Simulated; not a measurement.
## Band gap of SrCl2 (fluorite (111) film, 1 layers) from density functionals to GW

Which level of theory is worth its cost for the gap of SrCl2 (fluorite (111) film, 1 layers)?

Main program and level: unnamed code; density functionals, hybrids and G0W0, plane waves, PAW.

**1. Set-up**

The cell holds 3 atoms: 2 Cl and 1 Sr. Cell: a = 4.933 Å, b = 4.933 Å, c = 27.100 Å, α = 90.0°, β = 90.0°, γ = 120.0°. It derives from SrCl2. Vacuum lies along c.

The structure was relaxed with LDA (ions only). The runs that relaxed it are not among those shown. The default PAW set here is soft_2. Its files were made with PBE. The Coulomb interaction is cut off across the vacuum.

**2. LDA on the 6×6×1 mesh**

Levels along a band path, at the cheap level, show where the edges lie and whether the meshes to come will hold them.

This step: DFT, LDA, plane waves, PAW.

Contents of input.yaml:

```yaml
crystal:
  lattice:
    - [4.9332718803, 0.0, 0.0]
    - [-2.4666359402, 4.2723387721, 0.0]
    - [0.0, 0.0, 27.1]
  atoms:
    - { symbol: Cl, position: [0.6666666667, 0.3333333333, 0.4641068307] }
    - { symbol: Sr, position: [0.0, 0.0, 0.5] }
    - { symbol: Cl, position: [0.3333333333, 0.6666666667, 0.5358931693] }
  periodic: [true, true, false]
kpoints:
  mp_grid: { grid: [6, 6, 1] }
  band_path:
    path:
      - [0, 0, 0]
      - [0.5, 0, 0]
      - [0.3333333333333, 0.3333333333333, 0]
      - [0, 0, 0]
    npoints: 10
hamiltonian:
  xc: lda
scf:
  occupations: { method: fermi_dirac, width: 0.02 }
  n_extra_bands: 5
output:
  eigenvalues: true
  forces: true
  stress: true
  write_density: true
  write_potential: true
  elf: true
  volumetric_format: npy
```

On the command line:

```console
$ dft run input.yaml --threads 4 --pin off --max-ram 17510MiB --backend cpu --events-out ev --progress --plain --runs-dir out
```

Numbers of over 12 decimals in the logs are rounded to 6 here.

What it wrote:

```text
scf.n_extra_bands = 5 over 12 filled bands (N_el = 24.0): the run solves 17 bands
Engine: dft, aarch64-unknown-linux-gnu
Pseudopotentials: kind: paw
Pseudopotential: Cl, paw, valence charge 7, recommended cutoff 420 eV (normal), Cl.paw
Pseudopotential: Sr, paw, valence charge 10, recommended cutoff 420 eV (normal), Sr.paw
Functional definition: SPW92
  exchange = slater_x
  correlation = pw_c
Crystal: 3 atoms, lattice volume = 571.176 Å³
Basis set: ecut = 420 eV, 11149 PW (Γ)
Bands: 17, of which v1, the nominal top of the filled ones, is band 12 counted from 1 (11 counted from 0)
Symmetry: 12 space group operations
Space group: P-3m1 (ITA 164), of the structure as read, at distance tolerance 8.3e-5 Å
k-points: 7 of 36
Non-local potential: Cl, projectors of the file, l = 0: 2, l = 1: 2, l = 2: 2
Non-local potential: Sr, projectors of the file, l = 0: 3, l = 1: 2, l = 2: 2
PAW form: soft (Blöchl's): semilocal exchange-correlation on the pseudo side does not see the compensation charge
PAW frozen core: Cl, regenerated for the run's functional, and the local potential with it (the file was generated under x = pbe(κ = 0.804, μ = 0.219515), c = pbe(β = 0.066725))
PAW frozen core: Sr, regenerated for the run's functional, and the local potential with it (the file was generated under x = pbe(κ = 0.804, μ = 0.219515), c = pbe(β = 0.066725))
PAW one-centre angular grid: Cl, 110 points (default); XC on 64 Gauss nodes
PAW one-centre angular grid: Sr, 110 points (default); XC on 64 Gauss nodes
Initial density: superposition of atomic densities (neutral atoms: chi_scale 0, normalization atom), corrected by the library's trained network
Initial wavefunctions: pseudopotential atomic-orbital guess
Functional: x = slater, c = lda
SCF iter   1: F=—  HF=-5539.173933 eV  |F-HF|=—  |Δ(HF+E_count)|=         —  Δρ=2.22e-3  dr2=2.82e-2  ethr=1.77e-3  ⟨swp⟩=16.9  Hψ=1424  notcnv=0
preconditioner: auto → Resta (q_TF=auto, 1.609 Å⁻¹)  ε∞=1.3  [insulator: Δε(μ)=4.642 eV  Ē_g=13.228 eV  σ=0.020 eV  W_gap=1.00  n_scr=42 (ndim 8)  ℏωp=7.3 eV  f_vac=0.799  D(μ)=0.00/eV (n_scr^D=0)  ε∞_Penn≈1.3  vacuum switching on, ρ_ref=1.3e-2 e/Å³]
SCF iter   2: F=—  HF=-5539.167959 eV  |F-HF|=—  |Δ(HF+E_count)|=   5.97e-3  Δρ=9.85e-4  dr2=2.75e-3  ethr=1.17e-4  ⟨swp⟩=4.7  Hψ=345  notcnv=0  defer=7
SCF iter   3: F=—  HF=-5539.167570 eV  |F-HF|=—  |Δ(HF+E_count)|=   3.89e-4  Δρ=2.95e-4  dr2=3.15e-4  ethr=1.15e-5  ⟨swp⟩=3.3  Hψ=205  notcnv=0  defer=7
SCF iter   4: F=—  HF=-5539.167638 eV  |F-HF|=—  |Δ(HF+E_count)|=   6.72e-5  Δρ=2.92e-5  dr2=4.03e-6  ethr=1.31e-6  ⟨swp⟩=3.1  Hψ=215  notcnv=0  defer=7
SCF iter   5: F=—  HF=-5539.167646 eV  |F-HF|=—  |Δ(HF+E_count)|=   8.43e-6  Δρ=5.95e-6  dr2=2.28e-7  ethr=1.68e-8  ⟨swp⟩=3.0  Hψ=237  notcnv=0  defer=7
SCF iter   6: F=-5539.167646 eV  HF=-5539.167646 eV  |F-HF|=4.50e-9  |Δ(HF+E_count)|=   1.40e-7  Δρ=1.69e-6  dr2=1.15e-8  ethr=4.17e-10  ⟨swp⟩=23.9  Hψ=1376  notcnv=0
SCF 1 converged in 6 iterations: F = -5539.167646 eV  dr2 = 1.15e-8
[...]
NSCF: frozen V_eff on 31 k-points
WARN: The output density's exchange-correlation potential varies sharply where the density is thin. Do not read a vacuum level from v_tot or v_xc, or from such a field of the output density. On a cell that repeats whose density bears no net charge and no dipole along the vacuum's axis use v_es (v_loc + v_h of the components); under efield.dipole_correction with no amplitude use v_es + v_field, which holds any externa [...]
SCF converged after 6 iterations
Free energy (F): -5539.167646 eV
Harris-Foulkes:  -5539.167646 eV  (|F-HF|=4.50e-9)
Internal energy: -5539.167646 eV  (E = F + TS)
E sigma→0 (E₀):  -5539.167646 eV
Fermi energy:    -4.781404 eV
--- Per-component energies (eV) ---
  E_band       = -386.964899
  E_kinetic    = 564.683629
  E_local      = -15354.275360  (includes V_loc(G=0)·N_el)
  E_nonlocal   = 266.096294
  E_hartree    = 7289.758491
  E_xc         = -382.180559
  E_vxc        = -403.134741  (∫ρ·V_xc dr)
  E_paw        = -3847.572219  (= ΣΔE_a)
  E_vpaw       = -39.852779  (= ΣTr[D̂ρ^β])
  E_aug_tail   = 0.000197  (compensation charges beyond the density's cutoff)
  E_ewald      = 5923.646763
  E_core_change = 0.675119  (= ΣΔE_core)
  E_smearing   = -0.000000  (= −TS)
  E_closure    = 0.000000  (closes the sum)
  Σ components = -5539.167646   (vs F -5539.167646, Δ=0.00e0)
--- Forces (eV/Å), atoms counted from 1 ---
  atom   1  Cl    -0.00000000     0.00000000    -0.00033439
  atom   2  Sr    -0.00000000     0.00000000     0.00000000
  atom   3  Cl     0.00000000     0.00000000     0.00033439
  max |Σ_I F_I| component: 2.31e-18 eV/Å
--- 2D stress c σ (N/m, compression-positive) ---
       -2.746924       0.000000       0.000000
        0.000000      -2.746924       0.000000
        0.000000       0.000000       0.000000
  P = ½ c Tr σ = -2.7469 N/m
--- Band table (eV; the first three rows and the last of 7) ---
  k-point 0: bands = [... 8 lower, -8.1079, -7.4512, -7.4009, -7.4009, -2.4296, -0.9473 (-0.9473°), -0.9473 (-0.9473°), -0.7983, ... 1 higher]
  k-point 1: bands = [... 8 lower, -8.2434, -7.4696, -7.4636, -7.3605, -2.0741, -0.9275 (-0.9274°), -0.7887 (-0.7886°), -0.7251, ... 1 higher]
  k-point 2: bands = [... 8 lower, -8.3330, -7.6319, -7.4177, -7.2211, -1.4770, -1.0738 (-1.0738°), -0.4733 (-0.4732°), -0.4251, ... 1 higher]
  k-point 6: bands = [... 8 lower, -8.4487, -7.4010, -7.2839, -7.2839, -1.3144, -0.7137, -0.7137, 0.1459, ... 1 higher]
  ° read free of the cell's end (the report's vacuum.weakly_bound_levels)
```

Wall time 3.8 s (4 threads of Arm Neoverse V1, shared host); peak memory 0.68 GiB; 14 s of CPU time.

In the SCF lines HF is the Harris–Foulkes energy and dr2 the Hartree energy of the density residual, in eV; the loop may stop once dr2 is under the threshold and the program's other checks hold. Hψ counts applications of the Hamiltonian.

Numbers from this step:

```yaml
filled_bands: 12
gap: 4.744 eV
valence_top_at: M
conduction_bottom_at: Γ
least_direct_gap: 4.971 eV
cell_height: 27.1 Å
thickness_between_outer_atoms: 1.945 Å
ionisation_potential_top_face: 7.173 eV
electron_affinity_top_face: 2.430 eV
```

The gap is indirect, with the least direct gap 0.23 eV higher.

**3. LDA+SOC on the 6×6×1 mesh**

Spin-orbit coupling can split or shift the edges; a non-collinear run measures by how much.

This step: DFT, LDA with spin-orbit coupling, plane waves, PAW.

input.yaml, the sections that differ from step 2:

```yaml
kpoints:
  mp_grid: { grid: [6, 6, 1] }
  band_path:
    path: [[0.0, 0.0, 0.0], [0.5, 0.0, 0.0], [0.3333333333, 0.3333333333, 0.0]]
    npoints: 1
scf:
  occupations: { method: fixed }
  n_extra_bands: 10
magnetization:
  noncollinear: true
  spin_orbit: true
output:
  eigenvalues: true
  forces: true
  stress: true
# crystal, hamiltonian: as in step 2
```

What it wrote:

```text
[...]
non-collinear run that drives no moment, with spin-orbit: no starting moment large enough to seed its density (crystal.atoms[].spin), no starting occupations that ask for one, no magnetisation constraint and no magnetic field, so the semilocal B_xc is pinned to zero
Crystal: 3 atoms, lattice volume = 571.176 Å³
Basis set: ecut = 420 eV, 11149 PW (Γ)
Bands: 34, of which v1, the nominal top of the filled ones, is band 24 counted from 1 (23 counted from 0)
Symmetry: 12 space group operations + 12 with time reversal
[...]
k-points: 7 of 36
Projection manifold: j_resolved (fully-relativistic pseudo-atomic orbitals)
[...]
atom   2  Sr    -0.00000000     0.00000000     0.00000000
  atom   3  Cl     0.00000000     0.00000000     0.00026820
  max |Σ_I F_I| component: 4.05e-18 eV/Å
--- 2D stress c σ (N/m, compression-positive) ---
       -2.747443       0.000000       0.000000
        0.000000      -2.747443       0.000000
        0.000000       0.000000       0.000000
  P = ½ c Tr σ = -2.7474 N/m
--- Band table (eV; the first three rows and the last of 7) ---
  k-point 0: bands = [... 20 lower, -7.4016, -7.4016, -7.3497, -7.3497, -2.4292, -2.4292, -0.9522 (-0.9522°), -0.9522 (-0.9522°), ... 6 higher]
  k-point 1: bands = [... 20 lower, -7.4260, -7.4260, -7.3481, -7.3481, -2.0739, -2.0739, -0.9273 (-0.9273°), -0.9273 (-0.9273°), ... 6 higher]
  k-point 2: bands = [... 20 lower, -7.4127, -7.4127, -7.2176, -7.2176, -1.4771, -1.4771, -1.0730 (-1.0729°), -1.0730 (-1.0729°), ... 6 higher]
  k-point 6: bands = [... 20 lower, -7.2955, -7.2955, -7.2612, -7.2612, -1.3142, -1.3142, -0.7196, -0.7196, ... 6 higher]
  ° read free of the cell's end (the report's vacuum.weakly_bound_levels)
[key lines of the parts left out:]
SCF converged after 7 iterations
Magnetization: |M| = 0.0000 μB,  M = (+0.0000, +0.0000, +0.0000) μB
Free energy (F): -5539.774299 eV
Fermi energy:    -7.171076 eV
```

Elapsed: 16 s, on 4 threads; peak memory 1.6 GiB; 59 s of CPU time.

Numbers from this step:

| Quantity | Value |
| --- | --- |
| gap | 4.742 eV |
| valence top at | M |
| conduction bottom at | Γ |
| least direct gap | 4.920 eV |
| cell height | 27.1 Å |
| thickness between outer atoms | 1.945 Å |
| ionisation potential (top face) | 7.171 eV |
| electron affinity (top face) | 2.429 eV |

The gap is that of LDA.

**4. HSE06 on the 3×3×1 mesh**

The screened hybrid is the usual rung above semilocal functionals: a quarter of exact exchange, cut off beyond a few ångström.

This step: DFT, HSE06, plane waves, PAW.

input.yaml: that of step 3 with these lines changed.

```diff
@@ -11,3 +11,3 @@
 kpoints:
-  mp_grid: { grid: [6, 6, 1] }
+  mp_grid: { grid: [3, 3, 1] }
   band_path:
@@ -16,12 +16,7 @@
 hamiltonian:
-  xc: lda
+  xc: hse06
 scf:
   occupations: { method: fixed }
-  n_extra_bands: 10
-magnetization:
-  noncollinear: true
-  spin_orbit: true
+  n_extra_bands: 5
 output:
   eigenvalues: true
-  forces: true
-  stress: true
```

What it wrote:

```text
[...]
davidson cushion auto → on  (no smearing: the cushion is to keep the highest requested band from converging to the state above it; pin scf.eigensolver.cushion to override)
Crystal: 3 atoms, lattice volume = 571.176 Å³
Basis set: ecut = 420 eV, 11149 PW (Γ)
Bands: 17, of which v1, the nominal top of the filled ones, is band 12 counted from 1 (11 counted from 0)
[... 1 set-up line as in the run before ...]
[...]
k-points: 3 of 9
[...]
Internal energy: -5714.398360 eV  (E = F + TS)
E sigma→0 (E₀):  -5714.398360 eV
Fermi energy:    -7.926014 eV
[...]
--- Band table (eV) ---
  k-point 0: bands = [... 8 lower, -8.8518, -8.1585, -8.1109, -8.1109, -1.7040, -0.5006, 0.0520, 0.0520, ... 1 higher]
  k-point 1: bands = [... 8 lower, -9.0778, -8.3323, -8.1212, -7.9260, -0.7394, -0.1727, 0.1616, 0.5663, ... 1 higher]
  k-point 2: bands = [... 8 lower, -9.1967, -8.0996, -7.9889, -7.9889, -0.4961, 0.2250, 0.2250, 1.1434, ... 1 higher]
  the weakly bound empty levels are not read free of the cell's end (exact_exchange)
[key lines of the parts left out:]
Free energy (F): -5714.398360 eV
```

Elapsed: 28 s, on 4 threads; peak memory 1.1 GiB.

This step gave:

```
gap                             : 6.174 eV
valence top at                  : M
conduction bottom at            : Γ
least direct gap                : 6.407 eV
ionisation potential (top face) : 7.878 eV
electron affinity (top face)    : 1.704 eV
```

The gap stands +1.43 eV against LDA.

**5. G0W0@LDA, 3×3×1 mesh, 679 empty bands, screening to 65 eV**

Now the one-shot GW correction: screening in the RPA, then the self-energy of the levels asked for.

This step: G0W0 on LDA, plane waves, PAW.

input.yaml: that of step 4 with these lines changed.

```diff
@@ -12,11 +12,12 @@
   mp_grid: { grid: [3, 3, 1] }
-  band_path:
-    path: [[0.0, 0.0, 0.0], [0.5, 0.0, 0.0], [0.3333333333, 0.3333333333, 0.0]]
-    npoints: 1
 hamiltonian:
-  xc: hse06
+  xc: lda
 scf:
   occupations: { method: fixed }
-  n_extra_bands: 5
-output:
-  eigenvalues: true
+  convergence: { dr2_threshold: 1.0e-10 }
+gw:
+  n_empty_bands: 679
+  ecut_chi: 65.0
+  qp_bands: [v2, c2]
+  qp_kpoints: band_edges
+  screening: { model: contour_deformation }
```

What it wrote:

```text
[...]
Crystal: 3 atoms, lattice volume = 571.176 Å³
Basis set: ecut = 420 eV, 11149 PW (Γ)
Bands: 16, of which v1, the nominal top of the filled ones, is band 12 counted from 1 (11 counted from 0)
[... 1 set-up line as in the run before ...]
[...]
k-points: 3 of 9
[...]
1    13     -1.4759    -3.8804    -2.5540    -8.1377  0.8719     0.2608     0.2273  root
     1    14     -1.0726    -5.3372    -2.9935   -10.3661  0.8565     1.0134     0.9628  root
     2    11     -7.2823   -20.3950     2.3662   -16.1863  0.8034    -9.1755    -9.1249  root
     2    12     -7.2823   -20.3950     2.3662   -16.1863  0.8034    -9.1755    -9.1249  root
     2    13     -1.3134    -4.0251    -2.8071    -8.7318  0.8660     0.6318     0.5861  root
     2    14     -0.7125    -5.3995    -3.1182   -10.5733  0.8525     1.3981     1.3431  root
[key lines of the parts left out:]
SCF converged after 9 iterations
Free energy (F): -5539.166584 eV
Fermi energy:    -7.219505 eV
```

Wall time 1.9 min (4 threads); peak memory 4.3 GiB; 7.1 min of CPU time.

Numbers from this step:

* bands summed: 691
* plane waves in the screening matrix: 689
* G0W0 gap on the mesh: 8.098 eV
* k of the valence top: 0, 0.3333, 0
* k of the conduction bottom: 0, 0, 0
* starting gap on the mesh: 4.791 eV
* least direct G0W0 gap on the computed points: 8.256 eV

The gap on the mesh goes from 4.79 eV to 8.10 eV, a correction of +3.31 eV. Between the two edge states, bare exchange in place of the xc potential would open the gap by 8.02 eV, and correlation takes back 4.72 eV. The start differs from the 4.74 eV found before because this mesh misses an edge.

**6. Gap and cost by level**

Times are wall times on 4 threads of Arm Neoverse V1, shared host, good to a factor of about two. G0W0 rows are gaps on the mesh, lowered by the amount that the mesh misses the start's edges, a rough step that assumes the same correction there, and left as they are where G0W0 moved an edge. Each GW time includes its own self-consistent start, and the row with a band path holds that path's cost.

```csv
level,mesh,"empty bands, cutoff",gap (eV),least direct gap (eV),time
LDA,6×6×1,-,4.74,4.97,3.8 s
LDA+SOC,6×6×1,-,4.74,4.92,16 s
HSE06,3×3×1,-,6.17,6.41,28 s
G0W0@LDA,3×3×1,"679, 65 eV",8.05,-,1.9 min
```

**7. Results**

```json
{
  "LDA": "4.74 eV",
  "LDA+SOC": "4.74 eV",
  "HSE06": "6.17 eV",
  "G0W0@LDA": "8.05 eV (691 bands)",
  "how G0W0 is read": "gap on the mesh, lowered by the amount that the mesh misses the start's edges, a rough step that assumes the same correction there",
  "known limits": "not at the basis limit; coarse mesh for a sheet; no spin-orbit coupling"
}
```

In words: No functional comes within 0.25 eV of G0W0@LDA. Of the functionals, HSE06 lies nearest G0W0@LDA (−1.88 eV), at 0.25 times its time. Spin-orbit coupling changes the LDA gap by −0.002 eV; only rows marked SOC hold it. Bands and cutoff are finite, so the gap is not at the basis limit. The miss can reach some tenths of an eV and take either sign; the mesh is an error of its own. In a film the band edges may be surface states, so its gap need not approach the bulk's. At these cutoffs the gaps of films stand short of the band limit, often by tenths of an eV, while the trend with thickness is less touched. The mesh in the plane is coarse for a sheet; gap and any exciton binding can still move on denser ones.

[Paths, hosts, dates, memory and timing lines, banners, echoed tables and standing remarks are left out of the program output.]

[Logs are printed without paths, hosts, clocks, repeated set-up lines and the standing remarks that a program may print on its own settings, such as how far it seeks lower states.]

[Runs of the session that timed out or met a known fault of the program may be left out.]

[Cells called generated may have been cut or substituted from an entry of the Crystallography Open Database or the Materials Project.]

[Hosts, paths, dates, database ids (printed as entryN), source tags and the programs' standing remarks are cut or masked in the printed files.]
